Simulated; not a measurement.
Records of electronic-structure calculations.

### SnTeS monolayer, Janus: from the cell to its phonons

The cell holds 3 atoms: 1 Sn, 1 S and 1 Te. Cell: a = 3.789 Å, b = 3.789 Å, c = 30.000 Å, α = 90.0°, β = 90.0°, γ = 120.0°. Vacuum lies along c.

```
Sn S Te
1.0
     3.78940    0.00000    0.00000
    -1.89470    3.28172    0.00000
     0.00000    0.00000   30.00000
Sn S Te
1 1 1
Cartesian
  0.0000 0.0000 10.1267
  0.0000 2.1878 11.5346
  1.8947 1.0939 8.2388
```

| Quantity | Value |
| --- | --- |
| method | DFT LDA, scalar-relativistic, plane waves, PAW |
| program | unnamed code |
| settings of one run | cutoff 420 eV, 12×12×1 k-mesh, 3×3×1 q-mesh, Methfessel-Paxton occupations, smearing width 0.15 eV |
| cost | 5 runs, 3.8 min in all on 8 threads of Arm Neoverse V2, shared host (the runs of this entry) |
| notes | Values taken over the cell’s volume include its vacuum. The program’s warnings: vibrations at or below zero. With no gap, or one that is small against the smearing, the frequencies hang on the k mesh and the smearing, most of all near Kohn anomalies. In a sheet or slab the interpolated bending branch near Γ is rough, since the rotational sum rule isn’t imposed. Spin-orbit coupling is left out, which can matter for the heavy elements here. The starting cell was built on a prototype and not taken from a measurement. These are harmonic frequencies at zero temperature: anharmonic shifts, linewidths and thermal expansion are left out. |
| space group after relaxation (within 0.01 Å) | P3m1 |
| area per atom | 4.14 Å² |
| electronic character | no gap on this mesh |
| highest optical mode at the zone centre (no LO-TO term) | 300 cm⁻¹ |
| lowest optical zone-centre mode | 86.7 cm⁻¹ |
| lowest mode on the q mesh (acoustic modes at Γ apart) | 34.8 cm⁻¹ |
| highest frequency on the path or at a solved wavevector | 300 cm⁻¹ |
| imaginary modes on the 3×3×1 q mesh | none |

No mode is imaginary at the 3 irreducible wavevectors solved, but between them the interpolated path dips to 23.9i cm⁻¹, so stability is not settled. The optical modes at Γ span 87 to 300 cm⁻¹.

[Logs are printed without paths, hosts, clocks, repeated set-up lines and the standing remarks that a program may print on its own settings, such as how far it seeks lower states.]

[Hosts, paths, dates, database ids (printed as entryN), source tags and the programs' standing remarks are cut or masked in the printed files.]
